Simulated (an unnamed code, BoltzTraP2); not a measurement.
## Strain and the band edges of NaLuSe2 (invented, CuAu-ordered zincblende type): cost of one run

unnamed code; DFT PBEsol, scalar-relativistic, plane waves, PAW. The cell holds 4 atoms.

input.yaml reads:

```yaml
crystal:
  lattice:
    - [4.2929977051, 0.0, 0.0]
    - [0.0, 4.3145705579, 0.0]
    - [0.0, 0.0, 6.8505485307]
  atoms:
    - { symbol: Na, position: [0.0, 0.0, 0.0] }
    - { symbol: Lu, position: [0.5, 0.5, 0.5] }
    - { symbol: Se, position: [0.0, 0.5, 0.2749639394] }
    - { symbol: Se, position: [0.5, 0.0, 0.7250360606] }
kpoints:
  mp_grid: { grid: [4, 4, 4] }
hamiltonian:
  xc: pbesol
scf:
  occupations: { method: gaussian, width: 0.01 }
  n_extra_bands: 8
output:
  forces: true
  stress: true
  eigenvalues: true
  eigenstates: { kpoints: [[0.0, 0.0, 0.0], [0.5, 0.5, 0.0], [0.0, 0.0, 0.5]] }
  write_potential: true
  volumetric_format: npy
relax:
  adjacent_minimum: "off"
  f_tol: 0.002
  max_steps: 30
```

Started as:

```bash
> dft run input.yaml --threads 2 --pin off --max-ram 5120MiB --backend cpu --events-out ev --progress --plain --runs-dir out
```

The cutoff in use is 420 eV. For reference, a run of the same kind (4 atoms, 18 k-points, 41 bands and 2,519 plane waves; 20 SCF cycles) took 25 s and 0.42 GiB on the same hardware.

What time and memory should one allow on 2 threads of Arm Neoverse V1, shared host?

A cutoff of 420 eV is a sphere of radius 10.5 Å⁻¹, so a cell of 127 Å³ holds about V·G³/6π² = 2,480 plane waves. At two electrons a band, the 66 electrons need 33 bands, and 8 more are carried. Symmetry cuts the 4×4×4 mesh from 64 to 27 points. The run has 27 k-points, 41 bands and 2,487 plane waves. Taking the work of a cycle as k-points × spins × bands × plane waves, that is 1.5 times the reference, or 36 s at the reference's 20 cycles. The run needed 29 SCF cycles over 4 ionic steps, which makes it about 53 s. One copy of the wavefunctions takes 0.041 GiB at 16 bytes a coefficient, against 0.028 GiB in the reference; grids, projectors and work arrays come on top. Measured: about 47 s, with a peak of 0.44 GiB. The estimate holds within 25 %.

[Launcher and loader lines and one remark on files are left out of these logs.]

[Logs are printed without paths, hosts, clocks, repeated set-up lines and the standing remarks that a program may print on its own settings, such as how far it seeks lower states.]

[Hosts, paths, dates, database ids (printed as entryN), source tags and the programs' standing remarks are cut or masked in the printed files.]
